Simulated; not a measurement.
# Amorphous HfO2: valence band and core levels, part 3 of 7

How wide do site differences make the core lines of amorphous HfO2? Spin–orbit coupling is left out of the bands throughout.

DFT, PBE, plane-wave PAW, scalar-relativistic; PAW set soft_1.

So far. Step 3 (Dynamics at 3500 K): Beyond half the shortest lattice vector, 4.2 Å, g(r) counts periodic images.

**4. Dynamics at 1925 K**

A short run with the thermostat set to 1925 K, starting from rest and too brief to equilibrate, lets it settle further; the cutoff and mesh are cut down, since only a plausible structure is wanted.

The input, input.yaml:

```yaml
crystal:
  lattice:
    - [8.3517684792, 0.0, 0.0]
    - [0.0, 8.3517684792, 0.0]
    - [0.0, 0.0, 8.3517684792]
  atoms:
    - { symbol: Hf, position: [0.4642405489, 0.4473541603, 0.4860620284] }
    - { symbol: Hf, position: [0.4128610395, 1.0381847513, 0.4702254193] }
    - { symbol: Hf, position: [0.9288624492, 0.4410086272, 0.8872003174] }
    - { symbol: Hf, position: [0.7893832803, 0.9289124722, 0.9287813038] }
    - { symbol: Hf, position: [0.7704617643, 0.6344869752, 0.4537314469] }
    - { symbol: Hf, position: [0.3930254561, 0.8503438331, 0.0743169845] }
    - { symbol: Hf, position: [1.0964702576, 0.3621084683, 0.4569498855] }
    - { symbol: Hf, position: [0.1831196623, 0.7621124931, 0.7299904495] }
    - { symbol: Hf, position: [0.204746485, 0.5177628986, 0.1113613879] }
    - { symbol: Hf, position: [0.5652039963, 0.523545566, 0.9291898859] }
    - { symbol: Hf, position: [0.7802741449, 0.2437717657, 1.2126300038] }
    - { symbol: Hf, position: [0.752028832, 0.165358825, 0.5651033065] }
    - { symbol: Hf, position: [0.0900559921, 0.9811655873, 0.2092319932] }
    - { symbol: Hf, position: [0.2620005976, 0.2191113133, 0.8370528439] }
    - { symbol: O, position: [0.2677188349, 0.3303795772, 0.2721639384] }
    - { symbol: O, position: [0.6941806517, 1.0402853929, 0.7580167544] }
    - { symbol: O, position: [0.1158930004, 0.6014809053, 0.9001614036] }
    - { symbol: O, position: [0.7727488096, 0.6638399129, 0.9640353397] }
    - { symbol: O, position: [0.3898953392, 0.6328855804, 0.153820871] }
    - { symbol: O, position: [0.1071729548, 0.7677163861, 0.1323819616] }
    - { symbol: O, position: [0.9747217528, 0.1825835468, 0.3599921719] }
    - { symbol: O, position: [0.2517460704, 0.5791948036, 0.5411942376] }
    - { symbol: O, position: [0.6610069805, 0.9614466596, 0.4454274081] }
    - { symbol: O, position: [0.9004497094, 1.085113976, 0.0560920665] }
    - { symbol: O, position: [1.0915059037, 0.2944155093, -0.0305078305] }
    - { symbol: O, position: [0.6211919452, 0.4106580992, 0.7039899589] }
    - { symbol: O, position: [0.36546216, 0.4017350647, -0.0176301975] }
    - { symbol: O, position: [0.7275760545, 0.3362066351, 0.9833647048] }
    - { symbol: O, position: [0.5628585323, 0.6901697558, 0.5047000719] }
    - { symbol: O, position: [0.3941167949, 0.7171346971, 0.8385334051] }
    - { symbol: O, position: [1.2726188683, 1.0150125704, -0.0436026297] }
    - { symbol: O, position: [-0.077068415, 0.5058338354, 0.6162825251] }
    - { symbol: O, position: [0.256644019, 0.9823321407, 0.6477910643] }
    - { symbol: O, position: [0.5795707584, 0.9521897199, 0.0537461062] }
    - { symbol: O, position: [0.3196085034, -0.0384525325, 0.2904819905] }
    - { symbol: O, position: [0.649144142, 0.4711739618, 0.3351728514] }
    - { symbol: O, position: [-0.0450161071, 0.8289109113, 0.3444188133] }
    - { symbol: O, position: [-0.0819996185, 0.4363705274, 0.2595034182] }
    - { symbol: O, position: [0.3275178482, 1.2257725619, 0.5816799807] }
    - { symbol: O, position: [0.5770350597, 0.2366915852, 0.4383760475] }
    - { symbol: O, position: [0.9316585301, 0.8123108371, 0.7689791155] }
    - { symbol: O, position: [0.9902086299, 0.2729491125, 0.6866934959] }
kpoints:
  mp_grid: { grid: [1, 1, 1] }
scf:
  occupations: { method: fermi_dirac, width: 0.1 }
  n_extra_bands: 27
hamiltonian:
  xc: pbe
  pseudopotentials: { kind: paw, paw: { folder: soft_1 } }
output:
  forces: true
basis:
  ecutwfc: 320
md:
  timestep: 1.5
  n_steps: 396
  ensemble: nvt_langevin
  temperature: 1925
  seed: 2
```

On the command line:

```bash
$ dft run input.yaml --threads 8 --pin off --max-ram 23552MiB --backend cpu --events-out ev --progress --plain --runs-dir out
```

Numbers of over 12 decimals in the logs are rounded to 6 here.

What it wrote:

```text
[...]
Crystal: 42 atoms, lattice volume = 582.553 Å³
Basis set: ecut = 320 eV, 7521 PW (Γ), exchange–correlation on 100×100×100 points (8 copies of the dense FFT grid, shifted against one another)
Bands: 293, of which v1, the nominal top of the filled ones, is band 266 counted from 1 (265 counted from 0)
Symmetry: 1 space group operations
k-points: 1
[...]
SCF iter   1: F=—  HF=-236055.711204 eV  |F-HF|=—  |Δ(HF+E_count)|=         —  Δρ=9.77e-2  dr2=5.78e1  ethr=3.10e-3  ⟨swp⟩=4.0  Hψ=951  notcnv=0
[...]
SCF iter  17: F=-236040.262793 eV  HF=-236040.262793 eV  |F-HF|=6.98e-10  |Δ(HF+E_count)|=   1.22e-8  Δρ=1.24e-6  dr2=1.06e-8  ethr=7.89e-12  ⟨swp⟩=4.0  Hψ=904  notcnv=0
SCF 1 converged in 17 iterations: F = -236040.262793 eV  dr2 = 1.06e-8
[...]
md step     0: t =     0.00 fs  T =     0.0 K  F+E_penalty+E_count = -236040.26279313 eV  E_kin = 0.000000 eV  (17 SCF iters)
[...]
SCF iter   8: F=-236040.497453 eV  HF=-236040.497453 eV  |F-HF|=2.94e-9  |Δ(HF+E_count)|=   9.84e-9  Δρ=1.68e-6  dr2=1.77e-8  ethr=7.89e-12  ⟨swp⟩=2.0  Hψ=1052  notcnv=0
SCF 2 converged in 8 iterations: F = -236040.497453 eV  dr2 = 1.77e-8
md step     1: t =     1.50 fs  T =   112.4 K  F+E_penalty+E_count = -236040.49745343 eV  E_kin = 0.610160 eV  (8 SCF iters)
[...]
SCF iter  10: F=-236041.160283 eV  HF=-236041.160283 eV  |F-HF|=1.80e-9  |Δ(HF+E_count)|=   5.18e-9  Δρ=1.57e-6  dr2=1.55e-8  ethr=7.89e-12  ⟨swp⟩=4.0  Hψ=876  notcnv=0
SCF 3 converged in 10 iterations: F = -236041.160283 eV  dr2 = 1.55e-8
md step     2: t =     3.00 fs  T =   315.1 K  F+E_penalty+E_count = -236041.16028349 eV  E_kin = 1.710754 eV  (10 SCF iters)
[... from here on, the SCF cycles and remarks between the steps are left out ...]
md step     3: t =     4.50 fs  T =   565.9 K  F+E_penalty+E_count = -236042.13777356 eV  E_kin = 3.072038 eV  (10 SCF iters)
md step     4: t =     6.00 fs  T =   832.2 K  F+E_penalty+E_count = -236043.29808276 eV  E_kin = 4.517878 eV  (11 SCF iters)
md step     5: t =     7.50 fs  T =  1066.6 K  F+E_penalty+E_count = -236044.49443426 eV  E_kin = 5.790429 eV  (8 SCF iters)
md step     6: t =     9.00 fs  T =  1279.5 K  F+E_penalty+E_count = -236045.60144766 eV  E_kin = 6.946052 eV  (8 SCF iters)
md step     7: t =    10.50 fs  T =  1482.8 K  F+E_penalty+E_count = -236046.54153275 eV  E_kin = 8.049846 eV  (8 SCF iters)
md step     8: t =    12.00 fs  T =  1714.5 K  F+E_penalty+E_count = -236047.26827829 eV  E_kin = 9.307751 eV  (8 SCF iters)
md step     9: t =    13.50 fs  T =  1802.9 K  F+E_penalty+E_count = -236047.74586550 eV  E_kin = 9.787736 eV  (7 SCF iters)
md step    10: t =    15.00 fs  T =  1857.3 K  F+E_penalty+E_count = -236047.98433459 eV  E_kin = 10.083236 eV  (11 SCF iters)
md step    11: t =    16.50 fs  T =  1867.5 K  F+E_penalty+E_count = -236048.04126154 eV  E_kin = 10.138574 eV  (8 SCF iters)
md step    12: t =    18.00 fs  T =  1812.0 K  F+E_penalty+E_count = -236047.96835127 eV  E_kin = 9.837111 eV  (8 SCF iters)
md step    13: t =    19.50 fs  T =  1819.2 K  F+E_penalty+E_count = -236047.80114399 eV  E_kin = 9.876434 eV  (8 SCF iters)
md step    14: t =    21.00 fs  T =  1768.8 K  F+E_penalty+E_count = -236047.54606547 eV  E_kin = 9.602765 eV  (8 SCF iters)
md step    15: t =    22.50 fs  T =  1664.3 K  F+E_penalty+E_count = -236047.23416598 eV  E_kin = 9.035428 eV  (7 SCF iters)
md step    16: t =    24.00 fs  T =  1625.3 K  F+E_penalty+E_count = -236046.95056221 eV  E_kin = 8.823600 eV  (8 SCF iters)
md step    17: t =    25.50 fs  T =  1564.9 K  F+E_penalty+E_count = -236046.71844737 eV  E_kin = 8.495825 eV  (8 SCF iters)
md step    18: t =    27.00 fs  T =  1456.0 K  F+E_penalty+E_count = -236046.49998016 eV  E_kin = 7.904283 eV  (7 SCF iters)
md step    19: t =    28.50 fs  T =  1444.6 K  F+E_penalty+E_count = -236046.32126261 eV  E_kin = 7.842732 eV  (7 SCF iters)
md step    20: t =    30.00 fs  T =  1465.2 K  F+E_penalty+E_count = -236046.19797706 eV  E_kin = 7.954517 eV  (11 SCF iters)
md step    21: t =    31.50 fs  T =  1445.8 K  F+E_penalty+E_count = -236046.13677052 eV  E_kin = 7.849082 eV  (8 SCF iters)
md step    22: t =    33.00 fs  T =  1501.8 K  F+E_penalty+E_count = -236046.15454739 eV  E_kin = 8.153388 eV  (8 SCF iters)
md step    23: t =    34.50 fs  T =  1502.9 K  F+E_penalty+E_count = -236046.20673268 eV  E_kin = 8.158964 eV  (8 SCF iters)
md step    24: t =    36.00 fs  T =  1507.8 K  F+E_penalty+E_count = -236046.27840134 eV  E_kin = 8.185771 eV  (7 SCF iters)
md step    25: t =    37.50 fs  T =  1588.7 K  F+E_penalty+E_count = -236046.43329017 eV  E_kin = 8.625052 eV  (8 SCF iters)
md step    26: t =    39.00 fs  T =  1681.0 K  F+E_penalty+E_count = -236046.69052917 eV  E_kin = 9.125877 eV  (8 SCF iters)
md step    27: t =    40.50 fs  T =  1756.8 K  F+E_penalty+E_count = -236047.02496253 eV  E_kin = 9.537493 eV  (8 SCF iters)
md step    28: t =    42.00 fs  T =  1787.9 K  F+E_penalty+E_count = -236047.39939173 eV  E_kin = 9.706144 eV  (8 SCF iters)
md step    29: t =    43.50 fs  T =  1802.5 K  F+E_penalty+E_count = -236047.78419938 eV  E_kin = 9.785856 eV  (7 SCF iters)
md step    30: t =    45.00 fs  T =  1970.0 K  F+E_penalty+E_count = -236048.14869215 eV  E_kin = 10.694946 eV  (11 SCF iters)
md step    31: t =    46.50 fs  T =  2040.1 K  F+E_penalty+E_count = -236048.43037062 eV  E_kin = 11.075600 eV  (8 SCF iters)
md step    32: t =    48.00 fs  T =  2095.8 K  F+E_penalty+E_count = -236048.59101233 eV  E_kin = 11.378120 eV  (8 SCF iters)
md step    33: t =    49.50 fs  T =  2134.2 K  F+E_penalty+E_count = -236048.60840808 eV  E_kin = 11.586455 eV  (7 SCF iters)
md step    34: t =    51.00 fs  T =  2147.2 K  F+E_penalty+E_count = -236048.46608697 eV  E_kin = 11.657038 eV  (8 SCF iters)
md step    35: t =    52.50 fs  T =  1961.2 K  F+E_penalty+E_count = -236048.19040486 eV  E_kin = 10.647153 eV  (8 SCF iters)
md step    36: t =    54.00 fs  T =  1932.3 K  F+E_penalty+E_count = -236047.86647811 eV  E_kin = 10.490154 eV  (8 SCF iters)
md step    37: t =    55.50 fs  T =  1843.4 K  F+E_penalty+E_count = -236047.54436228 eV  E_kin = 10.007676 eV  (7 SCF iters)
md step    38: t =    57.00 fs  T =  1844.0 K  F+E_penalty+E_count = -236047.27210832 eV  E_kin = 10.011069 eV  (7 SCF iters)
md step    39: t =    58.50 fs  T =  1843.8 K  F+E_penalty+E_count = -236047.15510589 eV  E_kin = 10.010003 eV  (8 SCF iters)
[...]
md step    56: t =    84.00 fs  T =  1682.8 K  F+E_penalty+E_count = -236045.86104404 eV  E_kin = 9.135921 eV  (7 SCF iters)
md step    57: t =    85.50 fs  T =  1642.8 K  F+E_penalty+E_count = -236045.72939748 eV  E_kin = 8.918858 eV  (8 SCF iters)
md step    58: t =    87.00 fs  T =  1714.4 K  F+E_penalty+E_count = -236045.75710356 eV  E_kin = 9.307400 eV  (8 SCF iters)
md step    59: t =    88.50 fs  T =  1732.8 K  F+E_penalty+E_count = -236045.93693827 eV  E_kin = 9.407285 eV  (7 SCF iters)
md step    60: t =    90.00 fs  T =  1821.7 K  F+E_penalty+E_count = -236046.27218420 eV  E_kin = 9.890089 eV  (10 SCF iters)
md step    61: t =    91.50 fs  T =  1838.5 K  F+E_penalty+E_count = -236046.70265139 eV  E_kin = 9.981262 eV  (8 SCF iters)
md step    62: t =    93.00 fs  T =  1909.7 K  F+E_penalty+E_count = -236047.09920232 eV  E_kin = 10.367850 eV  (7 SCF iters)
md step    63: t =    94.50 fs  T =  1885.4 K  F+E_penalty+E_count = -236047.36358790 eV  E_kin = 10.235720 eV  (8 SCF iters)
md step    64: t =    96.00 fs  T =  1900.6 K  F+E_penalty+E_count = -236047.48761957 eV  E_kin = 10.317951 eV  (7 SCF iters)
md step    65: t =    97.50 fs  T =  1882.9 K  F+E_penalty+E_count = -236047.55389551 eV  E_kin = 10.222191 eV  (7 SCF iters)
md step    66: t =    99.00 fs  T =  1932.4 K  F+E_penalty+E_count = -236047.59525173 eV  E_kin = 10.491005 eV  (7 SCF iters)
SCF iter   1: F=—  HF=-236047.566633 eV  |F-HF|=—  |Δ(HF+E_count)|=         —  Δρ=4.86e-4  dr2=6.80e-4  ethr=1.32e-6  ⟨swp⟩=3.0  Hψ=795  notcnv=0  defer=11
[...]
SCF iter   7: F=-236047.566869 eV  HF=-236047.566869 eV  |F-HF|=3.87e-9  |Δ(HF+E_count)|=   1.53e-8  Δρ=2.09e-6  dr2=3.17e-8  ethr=7.89e-12  ⟨swp⟩=2.0  Hψ=1048  notcnv=0
SCF 68 converged in 7 iterations: F = -236047.566869 eV  dr2 = 3.17e-8
md step    67: t =   100.50 fs  T =  1827.2 K  F+E_penalty+E_count = -236047.56686887 eV  E_kin = 9.919881 eV  (7 SCF iters)
SCF iter   1: F=—  HF=-236047.468854 eV  |F-HF|=—  |Δ(HF+E_count)|=         —  Δρ=5.19e-4  dr2=9.97e-4  ethr=1.28e-6  ⟨swp⟩=5.0  Hψ=854  notcnv=0  defer=11
[...]
SCF iter   7: F=-236047.469132 eV  HF=-236047.469132 eV  |F-HF|=2.21e-9  |Δ(HF+E_count)|=   2.58e-8  Δρ=2.37e-6  dr2=3.79e-8
```

It took 14 min on 8 threads of Arm Neoverse V1, shared host; peak memory 0.75 GiB.

Rows from the run:

| time (fs) | T (K) | potential (meV/atom) |
| --- | --- | --- |
| 0.0 | 0 | 0.0 |
| 39.0 | 1681 | -153.0 |
| 79.5 | 1828 | -144.7 |
| 118.5 | 1801 | -167.3 |
| 159.0 | 1875 | -248.5 |
| 198.0 | 1912 | -256.3 |
| 237.0 | 2020 | -202.7 |
| 277.5 | 1747 | -148.6 |
| 316.5 | 2245 | -221.5 |
| 357.0 | 1780 | -152.3 |
| 396.0 | 1878 | -177.8 |
| 435.0 | 2013 | -184.4 |
| 475.5 | 2028 | -193.5 |
| 514.5 | 2043 | -180.9 |
| 555.0 | 1867 | -181.7 |
| 594.0 | 1792 | -187.4 |

Mean square displacement at the end: Hf 0.58 Å², O 0.64 Å².

From the last frames. Table of pair distribution g(r) by r; read off at these points:

| r (Å) | O–O | O–Hf | Hf–Hf |
| --- | --- | --- | --- |
| 0.04 | 0 | 0 | 0 |
| 0.18 | 0 | 0 | 0 |
| 0.33 | 0 | 0 | 0 |
| 0.48 | 0 | 0 | 0 |
| 0.69 | 0 | 0 | 0 |
| 0.84 | 0 | 0 | 0 |
| 0.99 | 0 | 0 | 0 |
| 1.13 | 0 | 0 | 0 |
| 1.28 | 0 | 0 | 0 |
| 1.43 | 0 | 0 | 0 |
| 1.57 | 0 | 0 | 0 |
| 1.72 | 0 | 0 | 0 |
| 1.94 | 0 | 3.83 | 0 |
| 2.08 | 0 | 4.99 | 0 |
| 2.23 | 0.285 | 3.30 | 0 |
| 2.38 | 0.789 | 0.681 | 0 |
| 2.52 | 1.91 | 1.02 | 0 |
| 2.67 | 1.82 | 0.512 | 0 |
| 2.81 | 3.09 | 0.894 | 0 |
| 3.03 | 1.52 | 0.198 | 0 |
| 3.18 | 0.761 | 0.120 | 1.92 |
| 3.33 | 1.26 | 0.421 | 2.93 |
| 3.47 | 1.38 | 0.302 | 2.55 |
| 3.62 | 1.13 | 0.371 | 2.10 |
| 3.76 | 1.37 | 0.814 | 1.31 |
| 3.91 | 0.887 | 0.728 | 1.32 |
| 4.13 | 0.759 | 1.29 | 1.42 |
| 4.28 | 0.531 | 1.25 | 0.930 |
| 4.42 | 0.890 | 1.14 | 0.331 |
| 4.57 | 0.698 | 1.38 | 0.853 |
| 4.71 | 1.00 | 1.59 | 0.291 |
| 4.86 | 0.651 | 1.28 | 0.137 |
| 5.01 | 1.09 | 1.28 | 1.49 |
| 5.15 | 0.930 | 0.899 | 0.549 |
| 5.37 | 1.31 | 0.841 | 0.309 |
| 5.52 | 1.14 | 0.811 | 1.04 |
| 5.66 | 1.39 | 0.826 | 1.08 |
| 5.81 | 1.07 | 0.953 | 1.01 |

Beyond half the shortest lattice vector, 4.2 Å, g(r) counts periodic images.

A gap read on the k-mesh alone can miss the band edges.

Numbers from this step:

```yaml
free_energy: -236048.1348 eV
fermi_energy: 11.85 eV
gap_on_the_k_mesh: 2.838 eV
```

[end of part 3 of 7]

[Logs are printed without paths, hosts, clocks, repeated set-up lines and the standing remarks that a program may print on its own settings, such as how far it seeks lower states.]

[Hosts, paths, dates, database ids (printed as entryN), source tags and the programs' standing remarks are cut or masked in the printed files.]

[Maps of the electrostatic potential energy from the program leave out the sawtooth potential of an applied field or a dipole correction, so their vacuum need not be flat; work functions include it.]
